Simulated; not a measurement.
# The I–V curve of a NbC/WS2/TaN junction, part 2 of 6

What current flows through NbC/WS2/TaN, and is the curve linear and symmetric? The lower electrode is NbC rock salt(111), the upper one TaN rock salt(111); the barrier is WS2 2H layers (two layers in the relaxed core). In the first transport cell, after relaxation, the nearest pair of electrode and barrier is C–S at 3.21 Å, at a slant, too long for a bond, at the lower face and Ta–S at 2.47 Å, along the normal, at the upper one. A gap without bonds adds to the barrier. All share a net of side 3.182 Å, which strains the lower electrode by +0.0 %, the upper one by +1.8 % and the barrier by +0.4 %, against typed lattice constants near PBE's. The first steps treat the bulk electrodes alone.

PBE+D3(BJ) DFT, plane waves, PAW files (the session's first sound run).

So far: Starting point; Layer spacing of the electrode, electrode NbC rock salt(111).

## Step 3: Layer spacing of the electrode, electrode TaN rock salt(111)

System of this step: TaN. The structure is trigonal, space group R-3m (No. 166). The conventional cell has a = 3.182 Å, b = 3.182 Å, c = 7.559 Å, α = 90.00°, β = 90.00°, γ = 120.00°. Ta has 6 N at 2.23 Å nearest. Nearest to N lie 6 Ta at 2.23 Å. Farther neighbours and most contacts between anions are not listed.

The electrode is held to the junction's net and relaxed along the normal; its spacing is used for the ideal lead layers.

Contents of input.yaml:

```yaml
crystal:
  lattice:
    - [3.182, 0.0, 0.0]
    - [-1.591, 2.7556928348, 0.0]
    - [0.0, 0.0, 7.558636315]
  atoms:
    - { symbol: Ta, position: [0.0, 0.0, 0.0] }
    - { symbol: "N", position: [0.3333333333, 0.6666666667, 0.1666666667] }
    - { symbol: Ta, position: [0.6666666667, 0.3333333333, 0.3333333333] }
    - { symbol: "N", position: [0.0, 0.0, 0.5] }
    - { symbol: Ta, position: [0.3333333333, 0.6666666667, 0.6666666667] }
    - { symbol: "N", position: [0.6666666667, 0.3333333333, 0.8333333333] }
kpoints:
  mp_grid: { grid: [12, 12, 4] }
scf:
  occupations: { method: fermi_dirac, width: 0.1 }
  max_iter: 150
hamiltonian:
  xc: pbe
  dispersion: d3bj
relax:
  f_tol: 0.01
  max_steps: 40
  cell: { fix: [a, b, angles] }
```

Run with:

```console
> dft run input.yaml --threads 4 --pin off --max-ram 16384MiB --backend cpu --events-out ev --progress --plain --runs-dir out
```

Numbers of over 12 decimals in the logs are rounded to 6 here.

The log of the run:

```text
[...]
Crystal: 6 atoms, lattice volume = 66.279 Å³
Basis set: ecut = 420 eV, 1321 PW (Γ), exchange–correlation on 48×48×108 points (8 copies of the dense FFT grid, shifted against one another)
Bands: 33, of which v1, the nominal top of the filled ones, is band 27 counted from 1 (26 counted from 0)
Symmetry: 36 space group operations
[...]
k-points: 69 of 576
[...]
SCF iter   1: F=—  HF=-30956.467367 eV  |F-HF|=—  |Δ(HF+E_count)|=         —  Δρ=1.90e-3  dr2=7.94e-4  ethr=1.77e-3  ⟨swp⟩=5.4  Hψ=20012  notcnv=0  defer=11
automatic band count: the SCF goes on with 39 bands, as 33 were too few: the levels above may hold too much charge
[...]
SCF iter   2: F=—  HF=-30956.467425 eV  |F-HF|=—  |Δ(HF+E_count)|=   5.73e-5  Δρ=1.14e-3  dr2=3.33e-4  ethr=1.47e-6  ⟨swp⟩=2.0  Hψ=5121  notcnv=0  defer=11
[...]
SCF iter   6: F=-30956.467805 eV  HF=-30956.467805 eV  |F-HF|=3.89e-10  |Δ(HF+E_count)|=   2.01e-8  Δρ=1.51e-6  dr2=6.80e-10  ethr=6.40e-11  ⟨swp⟩=2.0  Hψ=8156  notcnv=0
SCF 1 converged in 6 iterations: F = -30956.467805 eV  dr2 = 6.80e-10
[...]
relax step   1: F+E_penalty+E_count = -30956.46780537 eV  Δ(F+E_penalty+E_count) = +0.000e0 eV  max|allowed force component| = 2.985e-27 eV/Å  Δτ_max = 0.0000 Å  P = -14.592 GPa  Ω = 66.279 Å³  fix = [a, b, alpha, beta, gamma]  reactions: a -15.908, b -15.908 GPa  (6 SCF iters, dr2 threshold 1.00e-7 eV, accepted)
Crystal: 6 atoms, lattice volume = 63.335 Å³
Basis set: ecut = 420 eV, 1225 PW (Γ), exchange–correlation on 48×48×108 points (8 copies of the dense FFT grid, shifted against one another)
Bands: 39, of which v1, the nominal top of the filled ones, is band 27 counted from 1 (26 counted from 0)
[...]
SCF iter   6: F=-30956.516291 eV  HF=-30956.516291 eV  |F-HF|=2.31e-9  |Δ(HF+E_count)|=   3.03e-8  Δρ=2.78e-6  dr2=4.86e-9  ethr=3.00e-10  ⟨swp⟩=2.0  Hψ=8801  notcnv=0
SCF 2 converged in 6 iterations: F = -30956.516291 eV  dr2 = 4.86e-9
relax step   2: F+E_penalty+E_count = -30956.51629142 eV  Δ(F+E_penalty+E_count) = -4.849e-2 eV  max|allowed force component| = 1.725e-25 eV/Å  Δτ_max = 0.0000 Å  P = +0.045 GPa  Ω = 63.335 Å³  energy of the carried Pulay correction = +9.018e-3 eV  fix = [a, b, alpha, beta, gamma]  reactions: a -4.060, b -4.060 GPa  (6 SCF iters, dr2 threshold 6.00e-7 eV, accepted)
Crystal: 6 atoms, lattice volume = 64.537 Å³
Basis set: ecut = 420 eV, 1297 PW (Γ), exchange–correlation on 48×48×108 points (8 copies of the dense FFT grid, shifted against one another)
[...]
SCF iter   6: F=-30956.541672 eV  HF=-30956.541672 eV  |F-HF|=5.13e-10  |Δ(HF+E_count)|=   1.47e-9  Δρ=1.20e-6  dr2=9.42e-10  ethr=5.83e-11  ⟨swp⟩=2.0  Hψ=7534  notcnv=0
SCF 3 converged in 6 iterations: F = -30956.541672 eV  dr2 = 9.42e-10
relax step   3: F+E_penalty+E_count = -30956.54167216 eV  Δ(F+E_penalty+E_count) = -2.538e-2 eV  max|allowed force component| = 3.575e-27 eV/Å  Δτ_max = 0.0000 Å  P = -6.381 GPa  Ω = 64.537 Å³  energy of the carried Pulay correction = +5.286e-3 eV  fix = [a, b, alpha, beta, gamma]  reactions: a -9.364, b -9.364 GPa  (6 SCF iters, dr2 threshold 6.00e-7 eV, accepted)
[...]
relax step   4: F+E_penalty+E_count = -30956.54192460 eV  Δ(F+E_penalty+E_count) = -2.524e-4 eV  max|allowed force component| = 1.980e-26 eV/Å  Δτ_max = 0.0000 Å  P = -6.088 GPa  Ω = 64.480 Å³  energy of the carried Pulay correction = +5.462e-3 eV  fix = [a, b, alpha, beta, gamma]  reactions: a -9.127, b -9.127 GPa  (6 SCF iters, dr2 threshold 4.27e-7 eV, accepted)
[...]
relax step   5: F+E_penalty+E_count = -30956.53767387 eV  Δ(F+E_penalty+E_count) = +4.251e-3 eV  max|allowed force component| = 5.925e-26 eV/Å  Δτ_max = 0.0000 Å  P = -6.199 GPa  Ω = 64.480 Å³  fix = [a, b, alpha, beta, gamma]  reactions: a -9.194, b -9.194 GPa  stress off target by 2.10e-1 GPa on what of the cell is left free  SCF on the basis re-selected at this cell (its energy is not comparable with the rows above)  (9 SCF iters)
[...]
relax step   6: F+E_penalty+E_count = -30956.53778592 eV  Δ(F+E_penalty+E_count) = -1.121e-4 eV  max|allowed force component| = 1.200e-26 eV/Å  Δτ_max = 0.0000 Å  P = -6.046 GPa  Ω = 64.450 Å³  energy of the carried Pulay correction = +9.245e-5 eV  fix = [a, b, alpha, beta, gamma]  reactions: a -9.070, b -9.070 GPa  (6 SCF iters, dr2 threshold 1.11e-7 eV, accepted)
[...]
SCF iter   1: F=—  HF=-30956.537666 eV  |F-HF|=—  |Δ(HF+E_count)|=         —  Δρ=4.13e-6  dr2=1.44e-9  ethr=4.57e-8  ⟨swp⟩=3.2  Hψ=17570  notcnv=0
eigensolver tolerance schedule: the retry pair's looser diagonalisation over-reported the residual by 17202.22 of it (diagonalisation noise at 0.34 of the residual, at the tolerance the schedule requests for it); recorded, not acted on — ethr = c·dr2/N_el stays at c = 1.0e-1
[...]
SCF iter   2: F=—  HF=-30956.537666 eV  |F-HF|=—  |Δ(HF+E_count)|=   1.05e-7  Δρ=2.22e-6  dr2=4.03e-10  ethr=2.66e-12  ⟨swp⟩=3.1  Hψ=6000  notcnv=0
[...]
SCF iter   7: F=-30956.537666 eV  HF=-30956.537666 eV  |F-HF|=7.28e-12  |Δ(HF+E_count)|=  1.46e-11  Δρ=1.71e-9  dr2=1.52e-15  ethr=1.00e-12  ⟨swp⟩=1.6  Hψ=5715  notcnv=0
SCF 7 converged in 7 iterations: F = -30956.537666 eV  dr2 = 1.52e-15
relax step   7: F+E_penalty+E_count = -30956.53766597 eV  Δ(F+E_penalty+E_count) = +1.199e-4 eV  max|allowed force component| = 3.321e-26 eV/Å  Δτ_max = 0.0000 Å  P = -6.048 GPa  Ω = 64.450 Å³  fix = [a, b, alpha, beta, gamma]  reactions: a -9.070, b -9.070 GPa  stress off target by 2.33e-3 GPa on what of the cell is left free  SCF on the basis re-selected at this cell (its energy is not comparable with the rows above)  (7 SCF iters)
[...]
SCF converged after 7 iterations
Free energy (F): -30956.537666 eV
[...]
Internal energy: -30956.452317 eV  (E = F + TS)
E sigma→0 (E₀):  -30956.494991 eV
Entropy (-TS):   -0.085349 eV (-14.225 meV/atom)
Fermi energy:    21.452700 eV
[...]
--- Stress (GPa, compression-positive) ---
       -9.070462      -0.000000       0.000000
        0.000000      -9.070462       0.000000
       -0.000000       0.000000      -0.002328
  P = ⅓ Tr σ = -6.0478 GPa (-60.478 kbar)
--- Relaxed structure (5 steps of the walk, 5 accepted, 2 SCFs on fresh bases) ---
[...]
cell:  # Å, volume = 64.4496 Å³
    - [3.182000, 0, 0]
    - [-1.591000, 2.755693, 0]
    - [0, 0, 7.350028]
  atoms:
    - { symbol: Ta, position: [0, 0, 0] }
    - { symbol: N, position: [0.333333, 0.666667, 0.166667] }
    - { symbol: Ta, position: [0.666667, 0.333333, 0.333333] }
    - { symbol: N, position: [0, 0, 0.500000] }
    - { symbol: Ta, position: [0.333333, 0.666667, 0.666667] }
    - { symbol: N, position: [0.666667, 0.333333, 0.833333] }
```

Elapsed: 15 s, on 4 threads of Arm Neoverse V1, shared host; peak memory 0.47 GiB; 55 s of CPU time.

Relaxation path:

```tsv
step	energy less that of the first step (eV)	largest force component (eV/Å)	pressure (GPa)	volume (Å³)
1	0.0000	0.0000	-14.59	66.28
2	-0.0485	0.0000	0.04	63.33
3	-0.0739	0.0000	-6.38	64.54
4	-0.0741	0.0000	-6.09	64.48
5*	-0.0699	0.0000	-6.20	64.48
6	-0.0700	0.0000	-6.05	64.45
7*	-0.0699	0.0000	-6.05	64.45
```

Relaxation steps marked * repeat the geometry before them on a plane-wave basis chosen anew for their cell, so energy and pressure can jump there.

Forces are held to the 36 operations that the run works with; a distortion that breaks them can't arise in this run.

```tsv
conventional cell, symmetrised	before	after	change
a (Å)	3.182	3.182	-0.0 %
b (Å)	3.182	3.182	-0.0 %
c (Å)	7.559	7.350	-2.8 %
volume (Å³/atom)	11.05	10.74	-2.8 %
```

Final coordinates:

```cif
data_structure
_symmetry_space_group_name_H-M 'P 1'
_symmetry_Int_Tables_number 1
_cell_length_a 3.1820
_cell_length_b 3.1820
_cell_length_c 7.3500
_cell_angle_alpha 90.000
_cell_angle_beta 90.000
_cell_angle_gamma 120.000
_cell_volume 64.45
loop_
_atom_site_label
_atom_site_type_symbol
_atom_site_fract_x
_atom_site_fract_y
_atom_site_fract_z
_atom_site_occupancy
Ta1 Ta 0.00000 0.00000 0.00000 1
N2 N 0.33333 0.66667 0.16667 1
Ta3 Ta 0.66667 0.33333 0.33333 1
N4 N 0.00000 0.00000 0.50000 1
Ta5 Ta 0.33333 0.66667 0.66667 1
N6 N 0.66667 0.33333 0.83333 1
```

This step gave:

- free energy: -30956.5377 eV
- Fermi energy: 21.45 eV
- pressure: -6.048 GPa

(Continued in part 3 of 6.)

[Logs are printed without paths, hosts, clocks, repeated set-up lines and the standing remarks that a program may print on its own settings, such as how far it seeks lower states.]

[Hosts, paths, dates, database ids (printed as entryN), source tags and the programs' standing remarks are cut or masked in the printed files.]
